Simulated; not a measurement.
# Quasiparticle gap of WSe2 (layered bulk) (P6_3/mmc), part 2 of 3

Aim: the quasiparticle gap of WSe2 (layered bulk) (P6_3/mmc), starting from PBEsol.

PBEsol, then G0W0 on it, plane waves, PAW. Known limits of the many-body steps: finite bands, screening cutoff and k mesh; no spin-orbit coupling in G0W0.

So far. Step 2 (Relaxation): The program's warnings for this run: band table not solved further. The relaxed cell has a = 3.231, c = 12.414 Å (conventional setting).

## (3) Bands along the symmetry lines

Levels along a band path and on the mesh show where this functional puts the band edges.

This step: DFT, PBEsol, plane waves, PAW; PAW set soft_1.

input.yaml reads:

```yaml
crystal:
  lattice:
    - [3.2306754271, 0.0, 0.0]
    - [-1.6153377135, 2.7978469912, 0.0]
    - [0.0, 0.0, 12.4136638]
  atoms:
    - { symbol: W, position: [0.3333333333, 0.6666666667, 0.25] }
    - { symbol: Se, position: [0.6666666667, 0.3333333333, 0.3854146476] }
    - { symbol: Se, position: [0.6666666667, 0.3333333333, 0.1145853524] }
    - { symbol: W, position: [0.6666666667, 0.3333333333, 0.75] }
    - { symbol: Se, position: [0.3333333333, 0.6666666667, 0.8854146476] }
    - { symbol: Se, position: [0.3333333333, 0.6666666667, 0.6145853524] }
kpoints:
  mp_grid: { grid: [12, 12, 2] }
  band_path:
    path:
      - [[0.0, 0.0, 0.0], [0.5, 0.0, 0.0], [0.33333333, 0.33333333, 0.0], [0.0, 0.0, 0.0], [0.0, 0.0, 0.5], [0.5, 0.0, 0.5], [0.33333333, 0.33333333, 0.5], [0.0, 0.0, 0.5]]
      - [[0.5, 0.0, 0.5], [0.5, 0.0, 0.0]]
      - [[0.33333333, 0.33333333, 0.5], [0.33333333, 0.33333333, 0.0]]
    npoints: 10
hamiltonian:
  xc: pbesol
  pseudopotentials: { kind: paw, paw: { folder: soft_1 }, xc_functional: pbe }
scf:
  occupations: { method: fermi_dirac, width: 0.02 }
  n_extra_bands: 6
output:
  eigenvalues: true
  forces: true
  stress: true
  write_density: true
  write_potential: true
  elf: true
  volumetric_format: npy
```

The run is started by

```bash
dft run input.yaml --threads 3 --pin off --max-ram 92160MiB --backend cuda --events-out ev --progress --plain --runs-dir out --devices 1 --max-vram 13GiB
```

Numbers of over 12 decimals in the logs are rounded to 6 here.

The log of the run:

```text
[...]
GPUs: using 1 of 1 available (devices: 1).
[...]
GPU FFT provider: cuFFT
GPU libraries: cuBLAS 13.8.2, cuFFT 12.4.0, cuSOLVER 12.3.4
Crystal: 6 atoms, lattice volume = 112.206 Å³
Basis set: ecut = 420 eV, 2249 PW (Γ), exchange–correlation on 48×48×180 points (8 copies of the dense FFT grid, shifted against one another)
Bands: 52, of which v1, the nominal top of the filled ones, is band 46 counted from 1 (45 counted from 0)
Symmetry: 24 space group operations
[...]
k-points: 38 of 288
[...]
GPU buffer pool allocated for 51840 grid points (all kernels)
[...]
SCF iter   1: F=—  HF=-42216.791955 eV  |F-HF|=—  |Δ(HF+E_count)|=         —  Δρ=3.98e-2  dr2=6.87e0  ethr=3.10e-3  ⟨swp⟩=6.0  Hψ=6991  notcnv=0
[...]
SCF iter   8: F=-42215.489006 eV  HF=-42215.489006 eV  |F-HF|=1.16e-7  |Δ(HF+E_count)|=   2.56e-6  Δρ=1.14e-5  dr2=9.31e-8  ethr=1.09e-10  ⟨swp⟩=10.6  Hψ=16568  notcnv=0
SCF 1 converged in 8 iterations: F = -42215.489006 eV  dr2 = 9.31e-8
[...]
NSCF: frozen V_eff on 93 k-points
SCF converged after 8 iterations
Free energy (F): -42215.489006 eV
[...]
Internal energy: -42215.489006 eV  (E = F + TS)
E sigma→0 (E₀):  -42215.489006 eV
Fermi energy:    14.318520 eV
[...]
--- Forces (eV/Å), atoms counted from 1 ---
  atom   1  W     -0.00000000     0.00000000     0.00000000
  atom   2  Se     0.00000000    -0.00000000    -0.01572896
  atom   3  Se     0.00000000    -0.00000000     0.01572896
  atom   4  W      0.00000000    -0.00000000     0.00000000
  atom   5  Se    -0.00000000     0.00000000    -0.01572896
  atom   6  Se    -0.00000000     0.00000000     0.01572896
  max |Σ_I F_I| component: 1.39e-17 eV/Å
--- Stress (GPa, compression-positive) ---
        4.140330      -0.000000       0.000000
       -0.000000       4.140330       0.000000
        0.000000       0.000000       4.257871
  P = ⅓ Tr σ = 4.1795 GPa (41.795 kbar)
--- Band table (eV; the first three rows and the last of 38) ---
  k-point 0: bands = [... 42 lower, 12.5041, 12.5093, 13.2007, 13.9836, 16.6451, 16.6451, 16.6619, 16.6619, ... 2 higher]
  k-point 1: bands = [... 42 lower, 12.4531, 12.4531, 13.7970, 13.7970, 16.6339, 16.6339, 16.6339, 16.6339, ... 2 higher]
  k-point 2: bands = [... 42 lower, 12.4176, 12.5533, 13.2999, 13.7611, 16.4284, 16.4716, 16.4891, 16.5055, ... 2 higher]
  k-point 37: bands = [... 42 lower, 11.0054, 11.0054, 13.4789, 13.4789, 15.4107, 15.4107, 16.1625, 16.1625, ... 2 higher]
```

Elapsed: 11 s, on 1 × NVIDIA H100 80GB HBM3 (shared by 6 runs) with 3 threads of AMD EPYC 7R13 (Zen 3), shared host; peak memory 1 GiB.

This step gave:

```yaml
pressure: 4.180 GPa
filled_bands: 46
gap: 0.7057 eV
valence_top_at: Γ
conduction_bottom_at: k = (0.167, 0.167, 0.000)
least_direct_gap: 1.653 eV
```

Over mesh and path the gap is 0.706 eV, from k = Γ to k = (0.167, 0.167, 0.000). The least direct gap found is 1.653 eV, at k = (0.333, 0.333, 0.000). The pressure in this cell is 4 GPa; the cell is kept.

The electronic bands at the labelled points (eV, zero at the top of the highest nominally filled band):

```csv
point,band 43,band 44,band 45,band 46,band 47,band 48,band 49,band 50
Γ,-1.48,-1.47,-0.78,0.00,2.66,2.66,2.68,2.68
halfway,-1.82,-1.62,-1.56,-1.42,1.18,1.89,2.28,2.28
M,-1.68,-1.46,-1.44,-1.00,2.19,2.24,2.30,2.80
halfway,-2.88,-2.31,-1.08,-0.62,1.87,2.07,2.15,2.63
K,-2.61,-2.61,-0.67,-0.25,1.40,1.43,1.43,2.99
halfway,-1.75,-1.63,-1.30,-1.19,0.71,1.90,1.97,2.00
Γ,-1.48,-1.47,-0.78,0.00,2.66,2.66,2.68,2.68
halfway,-1.49,-1.49,-0.48,-0.04,2.66,2.66,2.66,2.66
A,-1.53,-1.53,-0.19,-0.19,2.65,2.65,2.65,2.65
halfway,-1.89,-1.89,-1.43,-1.43,1.68,1.68,2.07,2.07
L,-1.53,-1.53,-1.23,-1.23,2.26,2.26,2.55,2.55
halfway,-2.77,-2.77,-0.84,-0.84,1.98,1.98,2.56,2.56
H,-2.98,-2.98,-0.50,-0.50,1.43,1.43,2.18,2.18
halfway,-1.81,-1.81,-1.23,-1.23,1.22,1.22,2.18,2.18
A,-1.53,-1.53,-0.19,-0.19,2.65,2.65,2.65,2.65
jump to L,-1.53,-1.53,-1.23,-1.23,2.26,2.26,2.55,2.55
halfway,-1.62,-1.46,-1.39,-1.07,2.24,2.28,2.31,2.74
M,-1.68,-1.46,-1.44,-1.00,2.19,2.24,2.30,2.80
jump to H,-2.98,-2.98,-0.50,-0.50,1.43,1.43,2.18,2.18
halfway,-2.75,-2.75,-0.62,-0.34,1.43,1.43,1.63,2.81
K,-2.61,-2.61,-0.67,-0.25,1.40,1.43,1.43,2.99
```

Electrostatic potential energy in the ac plane at fractional y = 0.333, with atoms of Se and W within 0.2 Å of it. With pseudopotentials it is smooth inside the atoms' cores, unlike the true potential.

Values in eV, 24 rows by 14 columns, each cell a mean:
```
 16  16  16  16  16  17  17  17  17  18  18  17  17  17
 13  10   9   9  11  14  15  17  17  17  17  17  16  15
  8   4   2   2   6  10  14  15  16  16  16  16  15  13
 10   9   7   8   9  11  11  10   8   7   7   9  11  11
 10  12  13  13  11   7  -2 -12 -20 -22 -21 -17  -7   3
  6  12  14  13   9  -3 -19 -28 -29 -29 -29 -29 -25 -11
  7  12  14  13  10   1 -14 -26 -29 -29 -29 -28 -21  -7
 11  12  12  12  11   9   5  -2  -8 -12 -10  -5   2   8
  9   6   4   4   7  11  13  13  13  13  13  13  13  12
  9   5   3   4   7  11  14  16  16  17  17  16  15  13
 14  13  12  12  14  15  16  17  17  18  18  17  17  16
 17  17  17  17  17  17  17  17  17  17  17  17  17  17
 17  17  17  17  17  16  14  12   9   8   9  11  13  15
 13  16  17  16  15  10   2  -3   0   4   2  -2  -1   6
 10  14  16  15  13   4  -4   2  15  18  17  10  -3  -2
 11  13  14  14  12   7  -1  -4   1   5   3  -2  -4   3
  9   8   6   7   8  10  10   8   5   4   4   7   9  10
  4  -1  -4  -4   1   6  10  12  14  14  14  13  12   9
  6   1  -1  -1   3   8  11  12  13  13  13  13  12  10
 11  11  10  10  11  10   7   2  -1  -2  -2   0   4   9
 10  14  15  15  12   5  -3  -1   9  14  12   4  -4   0
 11  15  16  16  13   5  -4   0  12  15  14   6  -4   0
 15  16  17  17  16  13   7   2  -1  -1  -1   0   4  10
 17  17  18  17  17  17  16  15  14  13  14  15  16  16
```
Columns run along a (3.2 Å; values clipped at the 3rd and 97th percentile), rows up along c (12.4 Å). Atoms in or near the plane, at fractional coordinates: Se at (0.67, 0.39), Se at (0.67, 0.11), W at (0.67, 0.75).

ELF in the ac plane at fractional y = 0.333, with atoms of Se and W within 0.2 Å of it. It is the smooth field of the valence electrons, not physical close to the nuclei.

Values, 24 rows by 14 columns, each cell a mean:
```
0.27 0.39 0.45 0.44 0.34 0.21 0.12 0.08 0.07 0.07 0.07 0.07 0.08 0.14
0.61 0.70 0.72 0.71 0.65 0.52 0.34 0.19 0.10 0.06 0.07 0.12 0.24 0.43
0.67 0.70 0.71 0.70 0.68 0.62 0.50 0.35 0.24 0.18 0.20 0.27 0.41 0.57
0.62 0.65 0.65 0.65 0.63 0.56 0.43 0.31 0.26 0.24 0.24 0.27 0.35 0.49
0.34 0.44 0.49 0.48 0.39 0.29 0.30 0.42 0.54 0.59 0.57 0.49 0.35 0.27
0.22 0.28 0.35 0.33 0.23 0.29 0.54 0.67 0.52 0.28 0.38 0.62 0.64 0.41
0.23 0.32 0.39 0.36 0.26 0.26 0.45 0.62 0.61 0.50 0.54 0.63 0.55 0.34
0.45 0.54 0.57 0.56 0.50 0.38 0.30 0.31 0.39 0.44 0.42 0.34 0.28 0.32
0.66 0.68 0.68 0.68 0.67 0.61 0.50 0.36 0.26 0.22 0.23 0.29 0.42 0.57
0.67 0.71 0.72 0.72 0.68 0.60 0.46 0.30 0.18 0.14 0.15 0.22 0.36 0.54
0.53 0.64 0.68 0.67 0.58 0.42 0.25 0.12 0.06 0.04 0.05 0.08 0.16 0.32
0.14 0.20 0.25 0.24 0.17 0.12 0.12 0.16 0.21 0.25 0.24 0.19 0.13 0.11
0.22 0.09 0.05 0.06 0.15 0.36 0.56 0.71 0.79 0.82 0.81 0.76 0.65 0.47
0.56 0.27 0.12 0.16 0.42 0.70 0.79 0.80 0.74 0.68 0.70 0.77 0.80 0.76
0.63 0.39 0.22 0.27 0.53 0.72 0.73 0.58 0.30 0.15 0.20 0.44 0.68 0.75
0.58 0.36 0.23 0.27 0.48 0.68 0.73 0.67 0.51 0.39 0.44 0.59 0.71 0.72
0.29 0.19 0.16 0.18 0.24 0.39 0.51 0.57 0.57 0.55 0.56 0.58 0.56 0.46
0.22 0.28 0.33 0.32 0.27 0.22 0.23 0.25 0.26 0.25 0.26 0.26 0.25 0.21
0.22 0.24 0.26 0.26 0.24 0.24 0.30 0.35 0.36 0.36 0.36 0.36 0.33 0.27
0.41 0.24 0.17 0.19 0.33 0.53 0.64 0.67 0.63 0.58 0.60 0.65 0.67 0.61
0.62 0.40 0.24 0.29 0.52 0.71 0.73 0.61 0.38 0.22 0.28 0.49 0.69 0.74
0.62 0.35 0.18 0.23 0.50 0.72 0.76 0.65 0.44 0.29 0.35 0.54 0.72 0.76
0.46 0.19 0.08 0.11 0.32 0.62 0.77 0.83 0.83 0.82 0.83 0.83 0.81 0.72
0.12 0.07 0.06 0.07 0.10 0.20 0.35 0.51 0.62 0.68 0.66 0.58 0.44 0.27
```
Columns run along a (3.2 Å), rows up along c (12.4 Å). Atoms in or near the plane, at fractional coordinates: Se at (0.67, 0.39), Se at (0.67, 0.11), W at (0.67, 0.75).

## (4) The quasiparticle correction

G0W0 replaces the xc potential by a self-energy built once from the orbitals of the start. Levels are corrected in the window of bands that the input names, at points of the mesh.

This step: G0W0 on PBEsol, plane waves, PAW; PAW set soft_1.

input.yaml, the sections that differ from step 3:

```yaml
kpoints:
  mp_grid: { grid: [9, 9, 2] }
scf:
  occupations: { method: fixed }
gw:
  n_empty_bands: 468
  ecut_chi: 150.0
  qp_bands: [v2, c2]
  qp_kpoints: band_edges
  screening: { model: contour_deformation }
# crystal, hamiltonian: as in step 3
# output: removed
```

The log of the run:

```text
GPUs: using 1 of 1 available (devices: 1).
[...]
GPU FFT provider: cuFFT
GPU libraries: cuBLAS 13.8.2, cuFFT 12.4.0, cuSOLVER 12.3.4
Crystal: 6 atoms, lattice volume = 112.206 Å³
Basis set: ecut = 420 eV, 2249 PW (Γ)
Bands: 56, of which v1, the nominal top of the filled ones, is band 46 counted from 1 (45 counted from 0)
Symmetry: 24 space group operations
[...]
k-points: 24 of 162
[...]
GPU buffer pool allocated for 51840 grid points (all kernels)
[...]
SCF iter   1: F=—  HF=-42216.791625 eV  |F-HF|=—  |Δ(HF+E_count)|=         —  Δρ=3.98e-2  dr2=6.88e0  ethr=3.10e-3  ⟨swp⟩=4.7  Hψ=4112  notcnv=0  defer=135
[...]
SCF iter   9: F=-42215.488708 eV  HF=-42215.488708 eV  |F-HF|=4.39e-9  |Δ(HF+E_count)|=   5.68e-7  Δρ=6.40e-6  dr2=3.29e-8  ethr=1.09e-10  ⟨swp⟩=9.8  Hψ=4999  notcnv=0
SCF 1 converged in 9 iterations: F = -42215.488708 eV  dr2 = 3.29e-8
[...]
NSCF: frozen V_eff on 24 k-points, pencils in batches of 32, up to order 224
the band table was solved once the SCF had ended and its energy, with any forces and stress, was formed, with the checks that follow a solve (4779 applications of the Hamiltonian). They found nothing against the state; the energy, forces and stress were not computed again (output.eigenvalues in the input reference)
[...]
G₀W₀ screening: q 1/24
[... further progress lines ...]
[...]
SCF converged after 9 iterations
Free energy (F): -42215.488708 eV
[...]
Internal energy: -42215.488708 eV  (E = F + TS)
E sigma→0 (E₀):  -42215.488708 eV
Fermi energy:    13.983557 eV
[...]
--- Band table (eV; the first three rows and the last of 24) ---
  k-point 0: bands = [... 42 lower, 12.5040, 12.5093, 13.2007, 13.9836, 16.6451, 16.6451, 16.6620, 16.6620, ... 6 higher]
  k-point 1: bands = [... 42 lower, 12.4531, 12.4531, 13.7969, 13.7969, 16.6339, 16.6339, 16.6339, 16.6339, ... 6 higher]
  k-point 2: bands = [... 42 lower, 12.3352, 12.5790, 13.2566, 13.5917, 16.1537, 16.3479, 16.3775, 16.4449, ... 6 higher]
  k-point 23: bands = [... 42 lower, 11.0054, 11.0054, 13.4789, 13.4789, 15.4106, 15.4106, 16.1625, 16.1625, ... 6 higher]
--- G₀W₀: contour deformation, 7 samples at zero and on the imaginary axis and 1 off it, 162 q-points, 468 empty bands' worth ---
  eigenvalues of the whole cell's RPA ε∞ on this k-mesh (on a slab, of 1 + 4πα/V) = 9.7341, 15.4282, 15.4282; static W/v taken at q = 0 is 0.075199
  bands read: the sum over 514 bands ends inside a degenerate multiplet in 2 slots, whose members it reads at an even weight; the widest, k=0: bands 514 to 515 (counted from 1) at 1/2 each
  gw.qp_kpoints: band_edges: 16 of 24 stored k-points solved, in 1 pass; an edge of the gap read off the rows below is read off those points alone
    valence top: of the k-points left out ik 16 came nearest to being solved in a further pass, in band 46 (counted from 1, as in the quasiparticle table): it holds the edge there only if its correction is more favourable than any solved in that band by at least 0.745 eV; those differ by 0.284 eV
    conduction bottom: of the k-points left out ik 19 came nearest to being solved in a further pass, in band 48 (counted from 1, as in the quasiparticle table): it holds the edge there only if its correction is more favourable than any solved in that band by at least 0.534 eV; those differ by 0.140 eV
    ik  band        ε_KS         Σx   Σc(E_QP)       V_xc       Z   E_QP_lin       E_QP  E_QP is
     0    45     13.2007   -18.3440     1.3844   -16.4931  0.7789    12.7315    12.7343  root
     0    46     13.9836   -19.4753     0.2476   -19.1022  0.7625    13.8579    13.8580  root
     0    47     16.6451   -14.0107    -4.2159   -18.4478  0.7626    16.8671    16.8663  root
     0    48     16.6451   -14.0107    -4.2159   -18.4478  0.7626    16.8671    16.8663  root
     1    45     13.7969   -19.2033     0.5289   -18.4769  0.7656    13.5991    13.5994  root
     1    46     13.7969   -19.2033     0.5289   -18.4769  0.7656    13.5991    13.5994  root
     1    47     16.6339   -13.9564    -4.1765   -18.3328  0.7608    16.8345    16.8338  root
     1    48     16.6339   -13.9564    -4.1765   -18.3328  0.7608    16.8345    16.8338  root
     2    45     13.2566   -18.4326     1.3694   -16.6052  0.7789    12.7960    12.7986  root
     2    46     13.5917   -19.2940     0.4732   -18.6769  0.7614    13.4476    13.4478  root
     2    47     16.1537   -13.8781    -4.1375   -18.1957  0.7591    16.3344    16.3339  root
     2    48     16.3479   -13.9735    -4.2567   -18.4881  0.7682    16.6069    16.6058  root
     3    45     13.5195   -19.1408     0.6829   -18.2501  0.7645    13.3113    13.3117  root
     3    46     13.5195   -19.1408     0.6829   -18.2501  0.7645    13.3113    13.3117  root
     3    47     16.2968   -13.9784    -4.1827   -18.3646  0.7612    16.5009    16.5002  root
     3    48     16.2968   -13.9784    -4.1827   -18.3646  0.7612    16.5009    16.5002  root
     4    45     12.6141   -18.5508     1.5413   -16.5668  0.7706    12.1685    12.1714  root
     4    46     12.6993   -18.9329     0.9840   -17.7812  0.7524    12.5311    12.5315  root
     4    47     15.2316   -13.6442    -3.9046   -17.7409  0.7685    15.4241    15.4237  root
     4    48     15.9368   -14.3296    -3.9980   -18.5029  0.7578    16.1126    16.1121  root
     6    45     12.3752   -18.6979     1.2378   -17.2749  0.7494    12.1893    12.1899  root
     6    46     12.6045   -19.2007     1.4225   -17.4360  0.7647    12.2607    12.2624  root
     6    47     15.3922   -13.9924    -4.1133   -18.3299  0.7618    15.6170    15.6163  root
     6    48     15.8675   -15.3477    -4.3033   -19.9047  0.7496    16.1224    16.1213  root
     8    45     12.5336   -18.2184     1.2609   -16.7051  0.7586    12.2802    12.2812  root
     8    46     12.9424   -18.6510     1.3894   -16.8521  0.7736    12.5308    12.5330  root
     8    47     16.0554   -14.1008    -4.4858   -18.8321  0.7506    16.3022    16.3010  root
     8    48     16.1540   -16.5095    -4.7197   -21.5443  0.7362    16.4711    16.4690  root
    10    45     12.9777   -18.6080     1.4419   -16.7229  0.7748    12.5321    12.5346  root
    10    46     12.9918   -19.2036     0.8007   -18.2466  0.7558    12.8353    12.8356  root
    10    47     15.2800   -13.6171    -3.7851   -17.5722  0.7696    15.4502    15.4499  root
    10    48     16.0056   -14.3321    -4.3007   -18.9417  0.7703    16.3158    16.3144  root
    12    45     12.6567   -19.3506     1.1067   -18.0667  0.7505    12.4791    12.4796  root
    12    46     12.7389   -19.3606     1.1022   -18.0409  0.7559    12.5207    12.5214  root
    12    47     14.8090   -13.5495    -3.6745   -17.4075  0.7711    14.9928    14.9925  root
    12    48     15.8899   -14.3545    -4.2826   -18.8684  0.7553    16.1221    16.1212  root
    13    45     12.7129   -19.3727     1.1061   -18.0650  0.7537    12.5108    12.5114  root
    13    46     12.7129   -19.3727     1.1061   -18.0650  0.7537    12.5108    12.5114  root
    13    47     15.3022   -14.0114    -3.8875   -18.1079  0.7675    15.5118    15.5113  root
    13    48     15.3022   -14.0114    -3.8875   -18.1079  0.7675    15.5118    15.5113  root
[...]
21    45     13.1832   -18.2802     0.6088   -17.5013  0.7600    13.0128    13.0131  root
    21    46     13.1832   -18.2802     0.6088   -17.5013  0.7600    13.0128    13.0131  root
    21    47     15.7316   -15.1102    -4.1311   -19.4754  0.7540    15.9664    15.9657  root
    21    48     15.7316   -15.1102    -4.1311   -19.4754  0.7540    15.9664    15.9657  root
    22    45     13.3186   -17.9289     0.4454   -17.3288  0.7608    13.1636    13.1638  root
    22    46     13.7348   -18.7436     0.2093   -18.4030  0.7612    13.6034    13.6035  root
    22    47     15.3878   -11.8686    -4.0049   -16.0828  0.7811    15.5976    15.5971  root
    22    48     15.4097   -15.7243    -4.0103   -19.9996  0.7543    15.6756    15.6747  root
    23    45     13.4789   -18.1269     0.3182   -17.6661  0.7616    13.3362    13.3364  root
    23    46     13.4789   -18.1269     0.3182   -17.6661  0.7616    13.3362    13.3364  root
    23    47     15.4106   -15.7101    -4.0110   -19.9858  0.7545    15.6763    15.6754  root
    23    48     15.4106   -15.7101    -4.0110   -19.9858  0.7545    15.6763    15.6754  root
```

Wall time 2.2 min (1 × NVIDIA H100 80GB HBM3 (shared by 6 runs) with 3 threads); peak memory 2.5 GiB; 3.9 min of CPU time.

This step gave:

```
bands summed                                    : 514
RPA ε∞ on this mesh (eigenvalues)               : 9.734, 15.43, 15.43
plane waves in the screening matrix             : 463
q-points in the mesh                            : 162
G0W0 gap over the corrected points              : 1.134 eV
k of the valence top                            : 0, 0, 0
k of the conduction bottom                      : 0.1111, 0.2222, 0
starting gap on the mesh                        : 0.8254 eV
Z at the valence top                            : 0.7625
Z at the conduction bottom                      : 0.7711
least direct G0W0 gap over the corrected points : 1.994 eV
```

Over 16 of 24 irreducible mesh points the G0W0 gap is 1.134 eV, from k = Γ to k = (0.111, 0.222, 0.000). The PBEsol gap of this run on the mesh is 0.825 eV. The two states that bound the G0W0 gap lie that far apart at the start, so the correction of the gap is 1.134 − 0.825 = +0.309 eV. The start of this run differs from the step before in mesh (12×12×2 and 9×9×2).

Labels follow the order of the start: v1 is the top filled band, c1 the lowest empty one; levels that stay degenerate share a row, the window can cut a multiplet, doubted levels are not marked in this list, bands outside the window were not corrected, and the list may be a part of the corrected levels. The levels before and after the correction (eV, zero at the valence-band top of each column):

```csv
,conduction bottom,valence top
Kohn-Sham,0.83,0.00
G0W0,1.13,0.00
```

```csv
,level,occupation,energy (eV)
Kohn-Sham,Γ v2,2,-0.783
Kohn-Sham,Γ v1,2,0.000
Kohn-Sham,Γ c1-c2,0,2.662
Kohn-Sham,(0.111 0.222 0) v2,2,-1.327
Kohn-Sham,(0.111 0.222 0) v1,2,-1.245
Kohn-Sham,(0.111 0.222 0) c1,0,0.825
Kohn-Sham,(0.111 0.222 0) c2,0,1.906
G0W0,Γ v2,2,-1.124
G0W0,Γ v1,2,0.000
G0W0,Γ c1-c2,0,3.008
G0W0,(0.111 0.222 0) v2,2,-1.378
G0W0,(0.111 0.222 0) v1,2,-1.337
G0W0,(0.111 0.222 0) c1,0,1.134
G0W0,(0.111 0.222 0) c2,0,2.263
```

The parts of the quasiparticle energy for the two states that bound the G0W0 gap, in eV on the run's own scale (QP = start + Σx + Σc − Vxc, with Σc at the quasiparticle energy):

```csv
edge,k,band,start,Σx,Σc,Vxc,Z,QP
valence top,Γ,46,13.984,−19.475,0.248,−19.102,0.762,13.858
conduction bottom,"(0.111, 0.222, 0.000)",47,14.809,−13.550,−3.675,−17.407,0.771,14.992
```

[end of part 2 of 3]

[Paths, hosts, dates, memory and timing lines, banners, echoed tables and standing remarks are left out of the program output.]

[Logs are printed without paths, hosts, clocks, repeated set-up lines and the standing remarks that a program may print on its own settings, such as how far it seeks lower states.]

[Runs of the session that timed out or met a known fault of the program may be left out.]

[Cells called generated may have been cut or substituted from an entry of the Crystallography Open Database or the Materials Project.]

[Hosts, paths, dates, database ids (printed as entryN), source tags and the programs' standing remarks are cut or masked in the printed files.]

[Where an RPA ε∞ is given, it is that of the G0W0 mesh and is not shown converged in it. Names of k-points follow the symmetry that the program found, which can be lower than the space group named. Band edges on a path are those of the sampled points; other points can move an edge, and change direct to indirect where valleys lie close.]

[Hybrid gaps are those of their k-mesh and are not shown converged in it.]
